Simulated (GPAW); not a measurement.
Computed results, one entry a study.

```json
{"subject": "1T-SiTe2 monolayer: simulated STM images", "lattice_ang": [[3.7925, -0.0, 0.0], [-1.8963, 3.2844, 0.0], [0.0, 0.0, 21.2459]], "atoms": [["Te", 0.6667, 0.3333, 0.4236], ["Si", 0.0, 1.0, 0.5], ["Te", 0.3333, 0.6667, 0.5764]], "method": "GPAW, PAW setups; slab in vacuum (and 1 further level or step)", "program": "GPAW 26.7.0", "settings_of_one_run": "mode pw, cutoff 400 eV, PBE, k mesh (9, 9), fermi-dirac smearing, smearing width 0.05 eV, nbands 200, dipole on, probe 6.8 Å, height 3 Å, vac 9 Å, STM (-2, -1, 1.5) V", "cost": "3 runs, 3.9 min in all on 1 thread of AMD EPYC 7B13 (Zen 3), shared host (the runs of this entry)", "notes": "The layer’s cell and atoms come from the relaxation; spin-orbit coupling and temperature are left out.", "results": {"work_function_upper_and_lower_face": "4.768 and 4.762 eV", "dipole_along_the_normal": "-0.0010 e Å, near the numerical noise", "corrugation_at_minus_2_v": "0.479 Å", "corrugation_at_minus_1_v": "0.490 Å", "corrugation_at_1p5_v": "0.205 Å"}}
```

[Logs are printed without paths, hosts, clocks, repeated set-up lines and the standing remarks that a program may print on its own settings, such as how far it seeks lower states.]

[Hosts, paths, dates, database ids (printed as entryN), source tags and the programs' standing remarks are cut or masked in the printed files.]
